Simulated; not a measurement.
## Cr(110): dipole of the cell against applied field, fitted and tested on a withheld row

System: Cr(110), 7 Cr in the cell. Cell as run: a = 2.494, b = 2.494, c = 30.219 Å, angles 90.0, 90.0, 70.5°, 7 atoms. From the study “How Cr(110) screens a field”.

Method: plane-wave DFT, PBE, built-in PAW; screening of a field by a metal slab. The program's warnings: xc potential rough in thin density. The atoms are held at bulk positions with the tabulated experimental lattice constant. The main runs have no spin polarisation; a magnetic state could lie lower and would change these results.

The table, with one value held back:

| applied field (V/Å) | dipole of the cell (e·Å) |
| --- | --- |
| -0.2 | -0.1043 |
| -0.1 | -0.0522 |
| -0.05 | -0.0261 |
| 0 | 0.0000 |
| 0.05 | 0.0261 |
| 0.1 | ? |
| 0.2 | 0.1043 |
| 0.4 | 0.2087 |

**Question.** Fit the rows given and predict the dipole of the cell at applied field = 0.1 V/Å.

**Law.** In a weak field the induced dipole is proportional to the field, so the points should lie on a straight line whose intercept is the permanent dipole. In symbols, p = c0 + c1 F, with dipole of the cell in e·Å.

**Fit.** Least squares on 7 rows: the means are 0.0428571 for F and 0.0223571 for the value; the sums about the means are Sxx = 0.242143 and Sxy = 0.126323. So c1 = Sxy/Sxx = 0.521687 and c0 = 0.0223571 − c1 × 0.0428571 = -8.8496e-7.

| applied field (V/Å) | computed | fit | computed − fit |
| --- | --- | --- | --- |
| -0.2 | -0.1043 | -0.10434 | 0.00004 |
| -0.1 | -0.0522 | -0.05217 | -0.00003 |
| -0.05 | -0.0261 | -0.02609 | -0.00001 |
| 0 | 0.0000 | 0.00000 | 0.00000 |
| 0.05 | 0.0261 | 0.02608 | 0.00002 |
| 0.2 | 0.1043 | 0.10434 | -0.00004 |
| 0.4 | 0.2087 | 0.20867 | 0.00003 |

The slope, 0.522 e Å²/V, is the response of the cell; times 14.40 eV Å it is a polarisability volume α of 7.51 Å³. Over the cell's area of 5.865 Å², 4πα/A = 16.1 Å, which in a slab model is d (1 − 1/ε).

**Prediction.** At applied field = 0.1 V/Å the law predicts 0.05217 e·Å. The computed value is 0.0522 e·Å, within one unit of its last digit of the prediction. The row lies between fitted rows, so this is an interpolation. The miss is of the size of the rounding of the printed values.

Measured cost of this study's runs, whether or not they are used above (SCF, PBE, Cr, 7 atoms, k-mesh 22×22×1, cutoff 420 eV): 8 runs, 69 to 77 s each, on 4 threads of Intel Xeon Platinum 8175M at 2.50GHz (Skylake/Cascade Lake), shared host.

[Hosts, paths, dates, database ids (printed as entryN), source tags and the programs' standing remarks are cut or masked in the printed files.]

[Maps of the electrostatic potential energy from the program leave out the sawtooth potential of an applied field or a dipole correction, so their vacuum need not be flat; planar profiles and work functions include it.]
